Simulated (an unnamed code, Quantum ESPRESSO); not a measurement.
# BaAlSiH (P3m1): Raman and infrared activity

Which lines does BaAlSiH (P3m1) show in Raman and infrared spectra?

Method: DFT LDA, scalar-relativistic, plane waves, PseudoDojo norm-conserving pseudopotentials, in Quantum ESPRESSO 8.0 development, patched.

## 1. The structure

It takes space group P3m1 (No. 156, trigonal). Conventional cell: a = 4.334 Å, b = 4.334 Å, c = 5.263 Å, α = 90.00°, β = 90.00°, γ = 120.00°. Nearest to Ba lie 3 H at 2.60 Å and 3 Si at 3.47 Å and 3 Al at 3.50 Å. Nearest to Al lie 1 H at 1.74 Å and 3 Si at 2.54 Å. Si has 3 Al at 2.54 Å and 3 H at 3.30 Å and 3 Ba at 3.47 Å nearest. H has 1 Al at 1.74 Å and 3 Ba at 2.60 Å nearest. Farther neighbours are not listed.

Coordinates:

```cif
data_structure
_symmetry_space_group_name_H-M 'P 1'
_symmetry_Int_Tables_number 1
_cell_length_a 4.3342
_cell_length_b 4.3342
_cell_length_c 5.2626
_cell_angle_alpha 90.000
_cell_angle_beta 90.000
_cell_angle_gamma 120.000
_cell_volume 85.62
loop_
_atom_site_label
_atom_site_type_symbol
_atom_site_fract_x
_atom_site_fract_y
_atom_site_fract_z
_atom_site_occupancy
Ba1 Ba 0.00000 0.00000 0.00044 1
Al2 Al 0.66667 0.33333 0.46525 1
Si3 Si 0.33333 0.66667 0.54231 1
H4 H 0.66667 0.33333 0.13491 1
```

## 2. A first look

A cheap run with smearing and empty bands tells whether the crystal has a gap, which decides between fixed occupations and smearing later on.

File probe.in:

```
&control
   calculation = 'scf'
   prefix = 'x'
   outdir = './tmp'
   pseudo_dir = './pseudo'
   tprnfor = .true.
   tstress = .true.
   verbosity = 'high'
/
&system
   ibrav = 4
   celldm(1) = 8.19050297
   celldm(3) = 1.21418453
   nat = 4
   ntyp = 4
   ecutwfc = 62.0
   occupations = 'smearing'
   smearing = 'gaussian'
   degauss = 0.01
/
&electrons
   conv_thr = 1.0d-07
   mixing_beta = 0.7
   electron_maxstep = 100
/
ATOMIC_SPECIES
 Ba    137.3270  Ba.upf
 Al     26.9815  Al.upf
 Si     28.0850  Si.upf
 H       1.0080  H.upf
ATOMIC_POSITIONS crystal
 Ba     0.000000000   0.000000000   0.000436000
 Al     0.666666670   0.333333330   0.465248000
 Si     0.333333330   0.666666670   0.542307000
 H      0.666666670   0.333333330   0.134910000
K_POINTS automatic
 6 6 4 0 0 0
```

Launch:

```bash
$ OMP_NUM_THREADS=1 mpirun -n 8 pw.x -nk 8 -in probe.in > probe.out
```

The log of the run:

```text
[banners, grids, parts of the stress and lines that vanish by symmetry left out]
Program PWSCF v.8.0dev
     bravais-lattice index     =            4
     lattice parameter (alat)  =       8.1905  a.u.
[...]
kinetic-energy cutoff     =      62.0000  Ry
     charge density cutoff     =     248.0000  Ry
     scf convergence threshold =      1.0E-07
[...]
Exchange-correlation= SLA-PW-NOGX-NOGC
                           (   1   4   0   0   0   0   0)
[...]
6 Sym. Ops. (no inversion) found
[...]
(     0          1          0      )
                  (     0          0          1      )
[...]
(  0.0000000  1.0000000  0.0000000 )
                  (  0.0000000  0.0000000  1.0000000 )
[...]
(    -1         -1          0      )
                  (     0          0          1      )
[...]
(     0          0          1      )
[...]
( -0.8660254 -0.5000000  0.0000000 )
                  (  0.0000000  0.0000000  1.0000000 )
[...]
number of k points=    24  Gaussian smearing, width (Ry)=  0.0100
[...]
End of self-consistent calculation
[...]
the Fermi energy is     7.0004 ev
!    total energy              =     -70.87802080 Ry
[...]
convergence has been achieved in   7 iterations
[...]
atom    1 type  1   force =     0.00000000    0.00000000    0.00116800
     atom    2 type  2   force =     0.00000000    0.00000000    0.00075134
     atom    3 type  3   force =     0.00000000    0.00000000    0.00061036
     atom    4 type  4   force =     0.00000000    0.00000000   -0.00252970
[...]
Total force =     0.002950     Total SCF correction =     0.000122
[...]
total   stress  (Ry/bohr**3)                   (kbar)     P=      -34.64
[...]
XML data file, charge density, pseudopotentials, collected wavefunctions

   JOB DONE.
```

Run time: 4.3 s. Hardware: 8 MPI ranks of Arm Neoverse V2, shared host; 33 s of CPU time.

This step gave:

```yaml
volume_per_atom: 21.40 Å³
pressure: -3.464 GPa
gap_on_the_k_mesh: 0.6951 eV
```

A gap of 0.70 eV opens on this mesh, so the crystal is taken as an insulator; the start stands at -3.5 GPa.

## 3. Relaxing the cell and atoms

Frequencies change by per cents with a per cent of volume, so the structure is first brought to rest at this level of theory.

File relax.in:

```
&control
   calculation = 'vc-relax'
   prefix = 'x'
   outdir = './tmp'
   pseudo_dir = './pseudo'
   tprnfor = .true.
   tstress = .true.
   forc_conv_thr = 2.0d-05
   etot_conv_thr = 1.0d-07
   nstep = 40
/
&system
   ibrav = 4
   celldm(1) = 8.19050297
   celldm(3) = 1.21418453
   nat = 4
   ntyp = 4
   ecutwfc = 62.0
   occupations = 'fixed'
   nbnd = 11
/
&electrons
   conv_thr = 1.0d-11
   mixing_beta = 0.7
   electron_maxstep = 100
/
&ions
/
&cell
   press_conv_thr = 0.2
/
ATOMIC_SPECIES
 Ba    137.3270  Ba.upf
 Al     26.9815  Al.upf
 Si     28.0850  Si.upf
 H       1.0080  H.upf
ATOMIC_POSITIONS crystal
 Ba     0.000000000   0.000000000   0.000436000
 Al     0.666666670   0.333333330   0.465248000
 Si     0.333333330   0.666666670   0.542307000
 H      0.666666670   0.333333330   0.134910000
K_POINTS automatic
 6 6 4 0 0 0
```

Launch:

```bash
$ OMP_NUM_THREADS=1 mpirun -n 8 pw.x -nk 8 -in relax.in > relax.out
```

The log of the run:

```text
[banners, grids, parts of the stress and lines that vanish by symmetry left out]
[banner, memory and clock lines left out]
Program PWSCF v.8.0dev

[...]
kinetic-energy cutoff     =      62.0000  Ry
     charge density cutoff     =     248.0000  Ry
     scf convergence threshold =      1.0E-11
[...]
energy convergence thresh.=      1.0E-07
     force convergence thresh. =      2.0E-05
     press convergence thresh. =      2.0E-01
     Exchange-correlation= SLA-PW-NOGX-NOGC
                           (   1   4   0   0   0   0   0)
[...]
6 Sym. Ops. (no inversion) found
[...]
number of k points=    24
[...]
c_bands: 2 eigenvalues not converged on the other pools
[...]
End of self-consistent calculation
[...]
highest occupied, lowest unoccupied level (ev):     6.6667    7.3617
!    total energy              =     -70.87802081 Ry
[...]
convergence has been achieved in  10 iterations
[...]
atom    1 type  1   force =     0.00000000   -0.00000000    0.00118552
     atom    2 type  2   force =     0.00000000   -0.00000000    0.00074300
     atom    3 type  3   force =     0.00000000    0.00000000    0.00060028
     atom    4 type  4   force =     0.00000000   -0.00000000   -0.00252879
     Total force =     0.002952     Total SCF correction =     0.000004
[...]
total   stress  (Ry/bohr**3)                   (kbar)     P=      -34.66
[...]
number of bfgs steps    =   0
[...]
CELL_PARAMETERS (alat=  8.19050297)
[...]
ATOMIC_POSITIONS (crystal)
Ba              -0.0000000000       -0.0000000000        0.0005552098
Al               0.6666666700        0.3333333300        0.4653227121
Si               0.3333333300        0.6666666700        0.5423673614
H                0.6666666700        0.3333333300        0.1346557167
[...]
New effective cutoffs (rho, wfc):  250.92   62.74
[...]
End of self-consistent calculation
[...]
highest occupied, lowest unoccupied level (ev):     6.8357    7.5345
!    total energy              =     -70.88013620 Ry
[...]
convergence has been achieved in   7 iterations
[...]
atom    1 type  1   force =     0.00000000   -0.00000000    0.00117547
     atom    2 type  2   force =     0.00000000   -0.00000000    0.00206186
     atom    3 type  3   force =    -0.00000000   -0.00000000    0.00056390
     atom    4 type  4   force =     0.00000000   -0.00000000   -0.00380123
[...]
highest occupied, lowest unoccupied level (ev):     7.4713    8.1546
!    total energy              =     -70.88357834 Ry
[...]
convergence has been achieved in   6 iterations
[...]
Total force =     0.000039     Total SCF correction =     0.000000
[...]
total   stress  (Ry/bohr**3)                   (kbar)     P=        0.00
[...]
number of bfgs steps    =  17
[...]
small trust_radius: resetting bfgs history
[...]
New effective cutoffs (rho, wfc):  269.58   67.90
[...]
End of self-consistent calculation
[...]
highest occupied, lowest unoccupied level (ev):     7.4713    8.1546
!    total energy              =     -70.88357834 Ry
[...]
convergence has been achieved in   4 iterations
[...]
atom    1 type  1   force =     0.00000000    0.00000000   -0.00000547
     atom    2 type  2   force =     0.00000000   -0.00000000   -0.00001802
     atom    3 type  3   force =     0.00000000   -0.00000000    0.00002892
     atom    4 type  4   force =     0.00000000    0.00000000   -0.00000543
     Total force =     0.000035     Total SCF correction =     0.000000
[...]
total   stress  (Ry/bohr**3)                   (kbar)     P=        0.00
[...]
number of bfgs steps    =  18
[...]
WARNING: bfgs curvature condition failed, Theta= 0.897
     Message from routine bfgs :: compute_trust_radius:
[...]
small trust_radius: resetting bfgs history
[...]
CELL_PARAMETERS (alat=  8.19050297)
[...]
ATOMIC_POSITIONS (crystal)
[...]
New effective cutoffs (rho, wfc):  269.58   67.90
[...]
End of self-consistent calculation
[...]
highest occupied, lowest unoccupied level (ev):     7.4713    8.1545
!    total energy              =     -70.88357834 Ry
[...]
convergence has been achieved in   4 iterations
[...]
atom    1 type  1   force =    -0.00000000    0.00000000   -0.00000516
     atom    2 type  2   force =     0.00000000   -0.00000000   -0.00001531
     atom    3 type  3   force =    -0.00000000    0.00000000    0.00002673
     atom    4 type  4   force =     0.00000000    0.00000000   -0.00000626
     Total force =     0.000032     Total SCF correction =     0.000000
[...]
total   stress  (Ry/bohr**3)                   (kbar)     P=        0.00
[...]
Message from routine bfgs:
[...]
bfgs failed after  20 scf cycles and  19 bfgs steps, convergence not achieved
[...]
End of BFGS Geometry Optimization
     Final enthalpy           =     -70.8835783435 Ry
     File ./tmp/x.bfgs deleted, as requested
[...]
CELL_PARAMETERS (alat=  8.19050297)
[...]
ATOMIC_POSITIONS (crystal)
[...]
Si               0.3333333300        0.6666666700        0.5429587725
H                0.6666666700        0.3333333300        0.1247280753
[...]
XML data file, charge density, pseudopotentials, collected wavefunctions
```

It took 49 s on 8 MPI ranks.

The run stopped without converging: the BFGS search stopped short of its thresholds.

Forces and stress had fallen to the noise beside the minimum, so the last cell was taken on.

Over 20 steps the volume went from 21.40 to 19.81 Å³ an atom and the energy fell by 18.9 meV an atom.

## 4. Self-consistent run for the response

Perturbation theory inherits every error of the wavefunctions, so the threshold is set near the limit of the arithmetic. With a gap, occupations are fixed, which also allows the response to an electric field.

File scf.in:

```
&control
   calculation = 'scf'
   prefix = 'x'
   outdir = './tmp'
   pseudo_dir = './pseudo'
   tprnfor = .true.
   tstress = .true.
/
&system
   ibrav = 4
   celldm(1) = 8.06701817
   celldm(3) = 1.17615778
   nat = 4
   ntyp = 4
   ecutwfc = 62.0
   occupations = 'fixed'
   nbnd = 11
/
&electrons
   conv_thr = 1.0d-12
   mixing_beta = 0.7
   electron_maxstep = 100
/
ATOMIC_SPECIES
 Ba    137.3270  Ba.upf
 Al     26.9815  Al.upf
 Si     28.0850  Si.upf
 H       1.0080  H.upf
ATOMIC_POSITIONS crystal
 Ba     0.000000000   0.000000000   0.005025015
 Al     0.666666667   0.333333333   0.470189137
 Si     0.333333333   0.666666667   0.542958772
 H      0.666666667   0.333333333   0.124728075
K_POINTS automatic
 6 6 4 0 0 0
```

Launch:

```bash
$ OMP_NUM_THREADS=1 mpirun -n 8 pw.x -nk 8 -in scf.in > scf.out
```

The log of the run:

```text
[banners, grids, parts of the stress and lines that vanish by symmetry left out]
[banner, memory and clock lines left out]
Program PWSCF v.8.0dev

[...]
kinetic-energy cutoff     =      62.0000  Ry
     charge density cutoff     =     248.0000  Ry
     scf convergence threshold =      1.0E-12
[...]
Exchange-correlation= SLA-PW-NOGX-NOGC
                           (   1   4   0   0   0   0   0)
[...]
6 Sym. Ops. (no inversion) found
[...]
number of k points=    24
[...]
c_bands: 1 eigenvalues not converged on the other pools
[...]
c_bands:  1 eigenvalues not converged
[...]
End of self-consistent calculation
[...]
highest occupied, lowest unoccupied level (ev):     7.4714    8.1546
!    total energy              =     -70.88352839 Ry
[...]
convergence has been achieved in  11 iterations
[...]
atom    1 type  1   force =     0.00000000    0.00000000   -0.00000667
     atom    2 type  2   force =     0.00000000    0.00000000   -0.00001618
     atom    3 type  3   force =     0.00000000    0.00000000    0.00002749
     atom    4 type  4   force =     0.00000000    0.00000000   -0.00000463
     Total force =     0.000033     Total SCF correction =     0.000001
[...]
total   stress  (Ry/bohr**3)                   (kbar)     P=       -0.06
[...]
XML data file, charge density, pseudopotentials, collected wavefunctions
```

Run time: 4.7 s. Hardware: 8 MPI ranks; 37 s of CPU time.

Numbers from this step:

```yaml
volume_per_atom: 19.81 Å³
pressure: -0.006333 GPa
gap_on_the_k_mesh: 0.6832 eV
```

The cell stands at -0.0063 GPa, close enough for phonons.

[end of part 1 of 4]

[Host names and launcher messages were left out of these logs when they were recorded.]

[Logs are printed without paths, hosts, clocks, repeated set-up lines and the standing remarks that a program may print on its own settings, such as how far it seeks lower states.]

[Hosts, paths, dates, database ids (printed as entryN), source tags and the programs' standing remarks are cut or masked in the printed files.]
